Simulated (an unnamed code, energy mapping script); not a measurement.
# Spin model of MnSb in the zinc-blende structure from collinear orders

Aim: the exchange couplings of MnSb in the zinc-blende structure from the energies of a few collinear orders, and the ordering temperature that they give.

Method: PBE with U = 3 eV on Mn d, ortho-atomic projectors; plane waves, U on orthogonalised atomic orbitals unless named otherwise, collinear spin, no spin–orbit coupling, in the unnamed code.

Most raw output is cut from this account.

### 1. The structure

It takes space group F-43m (No. 216, cubic). The conventional cell has a = 6.279 Å, b = 6.279 Å, c = 6.279 Å, α = 90.00°, β = 90.00°, γ = 90.00°. Nearest to Mn lie 4 Sb at 2.72 Å. Nearest to Sb lie 4 Mn at 2.72 Å. zincblende prototype, lattice guessed from radii. Farther neighbours are not listed.

This cell was built for the study (zincblende prototype, lattice guessed from radii), not taken from an experiment; the compound need not form in this structure.

The cell was relaxed beforehand in the unnamed code under PBEsol with U = 4 eV on Mn d, ortho-atomic projectors, from parallel moments.

The U corrects the self-interaction that lets semilocal functionals spread d and f electrons too far. Its value here is typed, not computed.

### 2. Seed run in the crystal's own cell

A corrected shell can settle in several orbital fillings. One parallel run, with an occupation width a fifth wider than the orders use, therefore is to supply the occupation matrices. All orders start from them.

input.yaml

```yaml
crystal:
  lattice:
    - [0.0, 3.139640117, 3.139640117]
    - [3.139640117, 0.0, 3.139640117]
    - [3.139640117, 3.139640117, 0.0]
  atoms:
    - { symbol: Mn, position: [0.0, 0.0, 0.0], spin: 3.5 }
    - { symbol: Sb, position: [0.25, 0.25, 0.25] }
magnetization:
  spin_polarized: true
kpoints:
  mp_grid: { grid: [11, 11, 11] }
hamiltonian:
  xc: pbe
  hubbard:
    sites: [{ species: Mn, l: d, u_eff: 3.0 }]
    projectors: ortho-atomic
scf:
  occupations: { method: fermi_dirac, width: 0.12 }
output:
  eigenvalues: true
```

Run with:

```bash
> dft run input.yaml --threads 4 --pin off --max-ram 8192MiB --backend cpu --events-out ev --progress --plain --runs-dir out
```

Elapsed: 6.1 s, on 4 threads of Arm Neoverse V1, shared host; peak memory 0.48 GiB.

This step gave:

```
final state                       : ferromagnetic
electrons in the corrected shells : 5.362 e
largest moment                    : 4.254 μB
```

### 3. Parallel start in cell A (4 atoms)

Each cell gets its own parallel run on the same mesh, so that most of the mesh error cancels in the differences.

input.yaml

```yaml
crystal:
  lattice:
    - [0.0, -3.139640117, -3.139640117]
    - [-3.139640117, 0.0, -3.139640117]
    - [3.139640117, 3.139640117, -6.279280234]
  atoms:
    - { symbol: Mn, position: [0.5, 0.5, 0.5], spin: 3.5 }
    - { symbol: Mn, position: [0.0, 0.0, 0.0], spin: 3.5 }
    - { symbol: Sb, position: [0.125, 0.125, 0.625] }
    - { symbol: Sb, position: [0.625, 0.625, 0.125] }
magnetization:
  spin_polarized: true
kpoints:
  mp_grid: { grid: [11, 11, 11] }
hamiltonian:
  xc: pbe
  hubbard:
    sites:
      - { species: Mn, l: d, u_eff: 3.0 }
      - { site: 0, l: d, u_eff: 3.0, starting_ns: [{ spin: up, occupation_matrix: mn1_major }, { spin: down, occupation_matrix: mn1_minor }] }
      - { site: 1, l: d, u_eff: 3.0, starting_ns: [{ spin: up, occupation_matrix: mn1_major }, { spin: down, occupation_matrix: mn1_minor }] }
    projectors: ortho-atomic
    occupation_matrices:
      mn1_major:
        matrix:
          - [0.993, 0.0, 0.0, 0.0, 0.0]
          - [0.0, 0.977, 0.0, 0.0, 0.0]
          - [0.0, 0.0, 0.977, 0.0, 0.0]
          - [0.0, 0.0, 0.0, 0.993, 0.0]
          - [0.0, 0.0, 0.0, 0.0, 0.977]
      mn1_minor:
        matrix:
          - [0.035, 0.0, 0.0, 0.0, 0.0]
          - [0.0, 0.125, 0.0, 0.0, 0.0]
          - [0.0, 0.0, 0.125, 0.0, 0.0]
          - [0.0, 0.0, 0.0, 0.035, 0.0]
          - [0.0, 0.0, 0.0, 0.0, 0.125]
scf:
  occupations: { method: fermi_dirac, width: 0.1 }
output:
  eigenvalues: true
```

Wall time 63 s (4 threads); peak memory 1.3 GiB.

Spin moment in the sphere by atom:

```csv
atom,spin moment in the sphere (μB)
Mn1,4.25
Mn2,4.25
Sb3,-0.28
Sb4,-0.28
```

The run ends ferromagnetic.

### 4. Order 2: compensated +−, cell A of 4 atoms

This order reverses 6 of the 12 neighbours at 4.44 Å and 6 of the 6 neighbours at 6.28 Å, counted for an average magnetic atom.

Edit input.yaml of step 3 so:

```diff
@@ -7,3 +7,3 @@
     - { symbol: Mn, position: [0.5, 0.5, 0.5], spin: 3.5 }
-    - { symbol: Mn, position: [0.0, 0.0, 0.0], spin: 3.5 }
+    - { symbol: Mn, position: [0.0, 0.0, 0.0], spin: -3.5 }
     - { symbol: Sb, position: [0.125, 0.125, 0.625] }
@@ -20,3 +20,3 @@
       - { site: 0, l: d, u_eff: 3.0, starting_ns: [{ spin: up, occupation_matrix: mn1_major }, { spin: down, occupation_matrix: mn1_minor }] }
-      - { site: 1, l: d, u_eff: 3.0, starting_ns: [{ spin: up, occupation_matrix: mn1_major }, { spin: down, occupation_matrix: mn1_minor }] }
+      - { site: 1, l: d, u_eff: 3.0, starting_ns: [{ spin: up, occupation_matrix: mn1_minor }, { spin: down, occupation_matrix: mn1_major }] }
     projectors: ortho-atomic
```

It took 32 s on 4 threads; peak memory 1.2 GiB; 2.1 min of CPU time.

Spin moment in the sphere by atom:

```csv
atom,spin moment in the sphere (μB)
Mn1,4.27
Mn2,-4.27
Sb3,-0.17
Sb4,0.17
```

The run ends antiferromagnetic, 189.50 meV a magnetic atom above the parallel order of its cell (energies taken at zero occupation width, not the printed F).

### 5. Parallel start in cell B (4 atoms)

A new cell needs its own zero of energy.

This run holds the same structure in another cell (c 7.691 → 6.279 Å, α 73.2 → 90.0°, β 73.2 → 90.0°, γ 60.0 → 90.0°).

input.yaml

```yaml
crystal:
  lattice:
    - [0.0, -3.139640117, -3.139640117]
    - [0.0, 3.139640117, -3.139640117]
    - [6.279280234, 0.0, 0.0]
  atoms:
    - { symbol: Mn, position: [0.5, 0.5, 0.5], spin: 3.5 }
    - { symbol: Mn, position: [0.0, 0.0, 0.0], spin: 3.5 }
    - { symbol: Sb, position: [0.0, 0.5, 0.75] }
    - { symbol: Sb, position: [0.5, 0.0, 0.25] }
magnetization:
  spin_polarized: true
kpoints:
  mp_grid: { grid: [9, 9, 7] }
hamiltonian:
  xc: pbe
  hubbard:
    sites:
      - { species: Mn, l: d, u_eff: 3.0 }
      - { site: 0, l: d, u_eff: 3.0, starting_ns: [{ spin: up, occupation_matrix: mn1_major }, { spin: down, occupation_matrix: mn1_minor }] }
      - { site: 1, l: d, u_eff: 3.0, starting_ns: [{ spin: up, occupation_matrix: mn1_major }, { spin: down, occupation_matrix: mn1_minor }] }
    projectors: ortho-atomic
    occupation_matrices:
      mn1_major:
        matrix:
          - [0.993, 0.0, 0.0, 0.0, 0.0]
          - [0.0, 0.977, 0.0, 0.0, 0.0]
          - [0.0, 0.0, 0.977, 0.0, 0.0]
          - [0.0, 0.0, 0.0, 0.993, 0.0]
          - [0.0, 0.0, 0.0, 0.0, 0.977]
      mn1_minor:
        matrix:
          - [0.035, 0.0, 0.0, 0.0, 0.0]
          - [0.0, 0.125, 0.0, 0.0, 0.0]
          - [0.0, 0.0, 0.125, 0.0, 0.0]
          - [0.0, 0.0, 0.0, 0.035, 0.0]
          - [0.0, 0.0, 0.0, 0.0, 0.125]
scf:
  occupations: { method: fermi_dirac, width: 0.1 }
output:
  eigenvalues: true
```

Wall time 25 s (4 threads); peak memory 0.75 GiB.

The run ends ferromagnetic. For each magnetic atom its energy differs from the parallel run of the first cell by -0.59 meV, an error that one common reference would have brought in.

### 6. Compensated +− start in cell B (4 atoms)

This order reverses 8 of the 12 neighbours at 4.44 Å and 0 of the 6 neighbours at 6.28 Å, counted for an average magnetic atom.

Edit input.yaml of step 5 so:

```diff
@@ -7,3 +7,3 @@
     - { symbol: Mn, position: [0.5, 0.5, 0.5], spin: 3.5 }
-    - { symbol: Mn, position: [0.0, 0.0, 0.0], spin: 3.5 }
+    - { symbol: Mn, position: [0.0, 0.0, 0.0], spin: -3.5 }
     - { symbol: Sb, position: [0.0, 0.5, 0.75] }
@@ -20,3 +20,3 @@
       - { site: 0, l: d, u_eff: 3.0, starting_ns: [{ spin: up, occupation_matrix: mn1_major }, { spin: down, occupation_matrix: mn1_minor }] }
-      - { site: 1, l: d, u_eff: 3.0, starting_ns: [{ spin: up, occupation_matrix: mn1_major }, { spin: down, occupation_matrix: mn1_minor }] }
+      - { site: 1, l: d, u_eff: 3.0, starting_ns: [{ spin: up, occupation_matrix: mn1_minor }, { spin: down, occupation_matrix: mn1_major }] }
     projectors: ortho-atomic
```

Wall time 32 s (4 threads); peak memory 0.79 GiB; 2.1 min of CPU time.

The run ends antiferromagnetic, 246.63 meV a magnetic atom above the parallel order of its cell (energies taken at zero occupation width, not the printed F).

### 7. Order 5: parallel, cell C of 6 atoms

The parallel order again, as the reference for this cell.

input.yaml

```yaml
crystal:
  lattice:
    - [0.0, -3.139640117, -3.139640117]
    - [-6.279280234, 0.0, 0.0]
    - [3.139640117, 6.279280234, -3.139640117]
  atoms:
    - { symbol: Mn, position: [0.666666667, 0.666666667, 0.333333333], spin: 3.5 }
    - { symbol: Mn, position: [0.333333333, 0.333333333, 0.666666667], spin: 3.5 }
    - { symbol: Mn, position: [0.0, 0.0, 0.0], spin: 3.5 }
    - { symbol: Sb, position: [0.166666667, 0.416666667, 0.333333333] }
    - { symbol: Sb, position: [0.833333333, 0.083333333, 0.666666667] }
    - { symbol: Sb, position: [0.5, 0.75, 0.0] }
magnetization:
  spin_polarized: true
kpoints:
  mp_grid: { grid: [10, 10, 10] }
hamiltonian:
  xc: pbe
  hubbard:
    sites:
      - { species: Mn, l: d, u_eff: 3.0 }
      - { site: 0, l: d, u_eff: 3.0, starting_ns: [{ spin: up, occupation_matrix: mn1_major }, { spin: down, occupation_matrix: mn1_minor }] }
      - { site: 1, l: d, u_eff: 3.0, starting_ns: [{ spin: up, occupation_matrix: mn1_major }, { spin: down, occupation_matrix: mn1_minor }] }
      - { site: 2, l: d, u_eff: 3.0, starting_ns: [{ spin: up, occupation_matrix: mn1_major }, { spin: down, occupation_matrix: mn1_minor }] }
    projectors: ortho-atomic
    occupation_matrices:
      mn1_major:
        matrix:
          - [0.993, 0.0, 0.0, 0.0, 0.0]
          - [0.0, 0.977, 0.0, 0.0, 0.0]
          - [0.0, 0.0, 0.977, 0.0, 0.0]
          - [0.0, 0.0, 0.0, 0.993, 0.0]
          - [0.0, 0.0, 0.0, 0.0, 0.977]
      mn1_minor:
        matrix:
          - [0.035, 0.0, 0.0, 0.0, 0.0]
          - [0.0, 0.125, 0.0, 0.0, 0.0]
          - [0.0, 0.0, 0.125, 0.0, 0.0]
          - [0.0, 0.0, 0.0, 0.035, 0.0]
          - [0.0, 0.0, 0.0, 0.0, 0.125]
scf:
  occupations: { method: fermi_dirac, width: 0.1 }
output:
  eigenvalues: true
```

It took 2.4 min on 4 threads; peak memory 2.9 GiB.

The run ends ferromagnetic. For each magnetic atom its energy differs from the parallel run of the first cell by -0.10 meV, an error that one common reference would have brought in.

### 8. Order 6: uncompensated ++−, cell C of 6 atoms

This order reverses 6.67 of the 12 neighbours at 4.44 Å and 2.67 of the 6 neighbours at 6.28 Å, counted for an average magnetic atom.

Edit input.yaml of step 7 so:

```diff
@@ -8,3 +8,3 @@
     - { symbol: Mn, position: [0.333333333, 0.333333333, 0.666666667], spin: 3.5 }
-    - { symbol: Mn, position: [0.0, 0.0, 0.0], spin: 3.5 }
+    - { symbol: Mn, position: [0.0, 0.0, 0.0], spin: -3.5 }
     - { symbol: Sb, position: [0.166666667, 0.416666667, 0.333333333] }
@@ -23,3 +23,3 @@
       - { site: 1, l: d, u_eff: 3.0, starting_ns: [{ spin: up, occupation_matrix: mn1_major }, { spin: down, occupation_matrix: mn1_minor }] }
-      - { site: 2, l: d, u_eff: 3.0, starting_ns: [{ spin: up, occupation_matrix: mn1_major }, { spin: down, occupation_matrix: mn1_minor }] }
+      - { site: 2, l: d, u_eff: 3.0, starting_ns: [{ spin: up, occupation_matrix: mn1_minor }, { spin: down, occupation_matrix: mn1_major }] }
     projectors: ortho-atomic
```

Wall time 3 min (4 threads); peak memory 3 GiB; 12 min of CPU time.

The run ends ferrimagnetic, 214.59 meV a magnetic atom above the parallel order of its cell (energies taken at zero occupation width, not the printed F).

### 9. Parallel start in cell D (6 atoms)

This run holds the same structure in another cell (b 6.279 → 4.440 Å, c 7.691 → 9.928 Å, α 114.1 → 102.9°, β 106.8 → 102.9°).

input.yaml

```yaml
crystal:
  lattice:
    - [0.0, 3.139640117, 3.139640117]
    - [0.0, 3.139640117, -3.139640117]
    - [-9.418920351, -3.139640117, 0.0]
  atoms:
    - { symbol: Mn, position: [0.0, 0.0, 0.0], spin: 3.5 }
    - { symbol: Mn, position: [0.333333333, 0.333333333, 0.666666667], spin: 3.5 }
    - { symbol: Mn, position: [0.666666667, 0.666666667, 0.333333333], spin: 3.5 }
    - { symbol: Sb, position: [0.416666667, 0.916666667, 0.833333333] }
    - { symbol: Sb, position: [0.75, 0.25, 0.5] }
    - { symbol: Sb, position: [0.083333333, 0.583333333, 0.166666667] }
magnetization:
  spin_polarized: true
kpoints:
  mp_grid: { grid: [10, 10, 10] }
hamiltonian:
  xc: pbe
  hubbard:
    sites:
      - { species: Mn, l: d, u_eff: 3.0 }
      - { site: 0, l: d, u_eff: 3.0, starting_ns: [{ spin: up, occupation_matrix: mn1_major }, { spin: down, occupation_matrix: mn1_minor }] }
      - { site: 1, l: d, u_eff: 3.0, starting_ns: [{ spin: up, occupation_matrix: mn1_major }, { spin: down, occupation_matrix: mn1_minor }] }
      - { site: 2, l: d, u_eff: 3.0, starting_ns: [{ spin: up, occupation_matrix: mn1_major }, { spin: down, occupation_matrix: mn1_minor }] }
    projectors: ortho-atomic
    occupation_matrices:
      mn1_major:
        matrix:
          - [0.993, 0.0, 0.0, 0.0, 0.0]
          - [0.0, 0.977, 0.0, 0.0, 0.0]
          - [0.0, 0.0, 0.977, 0.0, 0.0]
          - [0.0, 0.0, 0.0, 0.993, 0.0]
          - [0.0, 0.0, 0.0, 0.0, 0.977]
      mn1_minor:
        matrix:
          - [0.035, 0.0, 0.0, 0.0, 0.0]
          - [0.0, 0.125, 0.0, 0.0, 0.0]
          - [0.0, 0.0, 0.125, 0.0, 0.0]
          - [0.0, 0.0, 0.0, 0.035, 0.0]
          - [0.0, 0.0, 0.0, 0.0, 0.125]
scf:
  occupations: { method: fermi_dirac, width: 0.1 }
output:
  eigenvalues: true
```

Run time: 1.7 min. Hardware: 4 threads; peak memory 1.9 GiB; 6.6 min of CPU time.

The run ends ferromagnetic. For each magnetic atom its energy differs from the parallel run of the first cell by -0.16 meV, an error that one common reference would have brought in.

### 10. Uncompensated ++− start in cell D (6 atoms)

This order reverses 5.33 of the 12 neighbours at 4.44 Å and 1.33 of the 6 neighbours at 6.28 Å, counted for an average magnetic atom.

Edit input.yaml of step 9 so:

```diff
@@ -8,3 +8,3 @@
     - { symbol: Mn, position: [0.333333333, 0.333333333, 0.666666667], spin: 3.5 }
-    - { symbol: Mn, position: [0.666666667, 0.666666667, 0.333333333], spin: 3.5 }
+    - { symbol: Mn, position: [0.666666667, 0.666666667, 0.333333333], spin: -3.5 }
     - { symbol: Sb, position: [0.416666667, 0.916666667, 0.833333333] }
@@ -23,3 +23,3 @@
       - { site: 1, l: d, u_eff: 3.0, starting_ns: [{ spin: up, occupation_matrix: mn1_major }, { spin: down, occupation_matrix: mn1_minor }] }
-      - { site: 2, l: d, u_eff: 3.0, starting_ns: [{ spin: up, occupation_matrix: mn1_major }, { spin: down, occupation_matrix: mn1_minor }] }
+      - { site: 2, l: d, u_eff: 3.0, starting_ns: [{ spin: up, occupation_matrix: mn1_minor }, { spin: down, occupation_matrix: mn1_major }] }
     projectors: ortho-atomic
```

Run time: 2 min. Hardware: 4 threads; peak memory 2 GiB; 7.8 min of CPU time.

The run ends ferrimagnetic, 173.59 meV a magnetic atom above the parallel order of its cell (energies taken at zero occupation width, not the printed F).

### 11. The fit

Each energy difference is a sum of couplings weighted by the pairs that the order reverses. A few near shells are fitted to the differences by least squares. Energies are those extrapolated to zero occupation width, not the free energies F.

Energies from the parallel order of the same cell:

```csv
order,atoms,energy (meV a magnetic atom),moments (μB),moments kept as typed,"opposed neighbours at 4.44, 6.28 Å"
parallel in cell A,4,0.00,4.25,yes,"0, 0"
compensated +− in cell A,4,189.50,4.27,yes,"6, 6"
parallel in cell B,4,0.00,4.25,yes,"0, 0"
compensated +− in cell B,4,246.63,4.27,yes,"8, 0"
parallel in cell C,6,0.00,4.25,yes,"0, 0"
uncompensated ++− in cell C,6,214.59,4.21 to 4.37,yes,"6.67, 2.67"
parallel in cell D,6,0.00,4.25,yes,"0, 0"
uncompensated ++− in cell D,6,173.59,4.25 to 4.31,yes,"5.33, 1.33"
```

Couplings from the energies, with E = −Σ J e·e over ordered pairs:

```csv
pair,distance (Å),neighbours,J (meV)
Mn–Mn,4.44,12,15.7
Mn–Mn,6.28,6,0.330
```

Adding the shell at 7.69 Å gives 16, 0.35 and 0.083 meV and a mean-field temperature of 1473 K.

In mean field these couplings order at 1472 K, at q = 0 (the pattern repeats with the chemical cell).

### 12. Monte Carlo

Mean field ignores fluctuations and overstates the ordering temperature, so the model is also sampled. The heat capacity peaks where order sets in.

Classical unit spins with these couplings on 10×10×10 copies of a cell that holds the lowest order (1000 spins), heat-bath sweeps, cooled from random directions, 904 sweeps to settle and 2712 measured at each temperature, averaged over 4 runs.

```csv
T (K),order along the lowest pattern,net moment,heat capacity (k_B a spin)
177,0.95,0.95,1.02
302,0.91,0.91,1.06
490,0.84,0.84,1.17
616,0.79,0.79,1.32
741,0.73,0.73,1.36
929,0.62,0.62,1.65
1055,0.51,0.51,1.99
1118,0.42,0.42,2.39
1180,0.30,0.30,2.15
1306,0.13,0.13,0.76
1494,0.08,0.08,0.36
1619,0.07,0.07,0.28
```

The smoothed heat capacity peaks at 1112 K.

### 13. Beside the first set of runs

The first set of orders, under PBE+U (1 eV), took 46 min of CPU time summed over its finished orders (seed run apart), these 46 min.

```csv
quantity,this set,first set
"J at 4.44 Å, meV",15.7,14.9
"J at 6.28 Å, meV",0.330,0.194
"ordering temperature, mean field, K",1472,1394
"heat-capacity peak, Monte Carlo, K",1112,1052
```

The coupling that led in the first set goes from 14.9 to 15.7 meV.

### 14. Summary of results

```json
{
 "lowest order tried": "parallel",
 "largest fitted value, Mn–Mn at 4.44 Å": "15.7 meV",
 "ordering temperature, mean field": "1472 K",
 "heat-capacity peak, Monte Carlo": "1112 K"
}
```

In words: Of the orders tried, MnSb in the zinc-blende structure prefers parallel moments under PBE+U (3 eV), and the heat capacity of the fitted model peaks near 1112 K (Monte Carlo, classical spins). The coupling at 4.44 Å is 1.1 times that of the first set, at 0.99 times the CPU time. The largest fitted coupling is the Mn–Mn pair at 4.44 Å, ferromagnetic at 16 meV. The orders also reverse pairs at 7.69 and 8.88 Å, which are not fitted, so the fitted values hold their part too. With 4 differences for 2 couplings the fit misses by 5.3 meV at most, a small part of the spread. In the fitted orders moments change by up to 2.8 % against the parallel run of the same cell, so their size stays put. Every order is gapless on its mesh at this level. In a metal exchange reaches farther, and a short model of fixed moments is less apt. Monte Carlo puts the peak at 0.76 of the mean-field temperature, since mean field leaves out fluctuations. In tests on simple cubic and body-centred models such peaks lay 5 to 6 % under the bulk value. The parallel order holds 4 μB a magnetic atom, spin 2; the common factor (S+1)/S would raise the classical 1112 K to 1668 K, a correction that often overshoots. The cell was built from a prototype and relaxed; a distortion that needs a larger cell, or another structure that the compound may prefer, is not captured.

1 further run of the session is left out of this account and of its counts and ranges: runs hit by known faults of a program or its files, repeats, responses too ill-conditioned to give a U, cells squeezed past sense, harmless faults, or fits whose shells could not be counted again from the structure.

[Logs and program files are shortened in this print: banners, set-up blocks, solver, clock and traceback lines can be left out without a mark of their own.]

[Logs are printed without paths, hosts, clocks, repeated set-up lines and the standing remarks that a program may print on its own settings, such as how far it seeks lower states.]

[Hosts, paths, dates, database ids (printed as entryN), source tags and the programs' standing remarks are cut or masked in the printed files.]

[Where a cell is said to come from a database of computed structures, the database is the Materials Project.]
